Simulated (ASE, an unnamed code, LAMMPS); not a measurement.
# Settings and their price: Σ7 (111) twist boundary in CsBr (84 atoms)

The cell holds 84 atoms: 42 Cs and 42 Br. Its edges and angles: a = 16.052 Å, b = 16.052 Å, c = 16.126 Å, α = 90.0°, β = 90.0°, γ = 60.0°. It derives from CsBr (CsCl-type). CsCl-type CsBr (a = 4.29 Å); two grains turned against each other by 81.79 deg about [111]; 1 x 1 coincidence cells, 1 lattice periods a grain, two boundaries a cell, upper grain shifted by [0.246, 0] of the boundary cell and opened by 1.98 Å, no atom removed; minimised with a classical potential (one cell length free). Regions: lower grain, 42 atoms (21 Cs and 21 Br); upper grain, 42 atoms (21 Cs and 21 Br).

Geometry: as built.

Reference run: Kohn-Sham DFT, PBE, PAW (set soft_2), plane waves (unnamed code), cutoff 420 eV, Γ point, gaussian smearing of 0.025 eV.

| Quantity | Value |
| --- | --- |
| r.m.s. force component | 0.0933 eV/Å |
| pressure | 0.8664 GPa |
| gap (highest filled to lowest empty level) | 3.6 eV |
| SCF cycles | 7 |
| time | 1.8 min on 4 threads of Arm Neoverse N1, shared host |

Variants, in no order:
A. dispersion D3(BJ)+ATM
B. cutoff 300 eV
C. k-mesh 2×2×2
D. functional r2SCAN (500 eV)
E. functional RPBE

**Question.** Rank the variants by how far their forces lie from the reference's, least first.

B, C, A, D, E.

```csv
variant,"Δ force, r.m.s. (meV/Å)",share of r.m.s. force (%)
B. cutoff 300 eV,0.245,0.263
C. k-mesh 2×2×2,0.609,0.653
A. dispersion D3(BJ)+ATM,4.66,4.99
D. functional r2SCAN (500 eV),9.12,9.78
E. functional RPBE,27.3,29.2
```

[Logs are printed without paths, hosts, clocks, repeated set-up lines and the standing remarks that a program may print on its own settings, such as how far it seeks lower states.]

[Hosts, paths, dates, database ids (printed as entryN), source tags and the programs' standing remarks are cut or masked in the printed files.]
